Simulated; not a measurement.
# Calculated records

Localised basis functions on (8,8) carbon nanotube bundle (192 atoms). The cell holds 192 atoms: 192 C. Its edges and angles: a = 14.150 Å, b = 14.150 Å, c = 14.760 Å, α = 90.0°, β = 90.0°, γ = 120.0°. It derives from C (graphene). graphene sheet (a = 2.46 A) rolled into an (8,8) tube of diameter 10.85 A, 6 periods, hexagonal bundle with 3.3 A between walls; every coordinate displaced by a Gaussian of 0.05 A. The structure's axis is c. The calculation used Kohn-Sham DFT, PBE+D3(BJ), PAW (set soft_2), plane waves (and 2 further levels or steps), with cutoff 420 eV, 1×1×1 k-mesh, Fermi-Dirac occupations, smearing width 0.025 eV in one of its runs. The free energy per atom is -250.7920 eV/atom. The density is 1.496 g/cm³ and the pressure is 6.254 GPa. The r.m.s. force component is 3.359 eV/Å and the wall time of the 6 DFT runs is 14 min. It took 6 runs, 14 min in all on 4 threads of Intel Xeon Platinum 8488C (Sapphire Rapids), shared host (the runs of this entry). Against plane waves at 420 eV, the forces differ by 2.0 meV/Å (0.059 %) with support functions medium. At 192 atoms the fastest of the runs at a preset level, support functions medium, takes roughly 3.3 times the time of plane waves (whose run also made extra analyses, so the like-for-like ratio is larger), in 15 SCF cycles against 11. One k-point samples the zone, so gaps and level spacings can miss the band edges. The program's warnings: xc potential rough in thin density. No gap is quoted: a carbon tube of such indices can be metallic, and the k-points needn't hold the crossing of its bands. The geometry was built by rule, was displaced at random and isn't relaxed at this level: its force components are 3.4 eV/Å r.m.s. Only the Γ point is sampled, in a cell whose shortest periodic width is 12 Å.

[Hosts, paths, dates, database ids (printed as entryN), source tags and the programs' standing remarks are cut or masked in the printed files.]
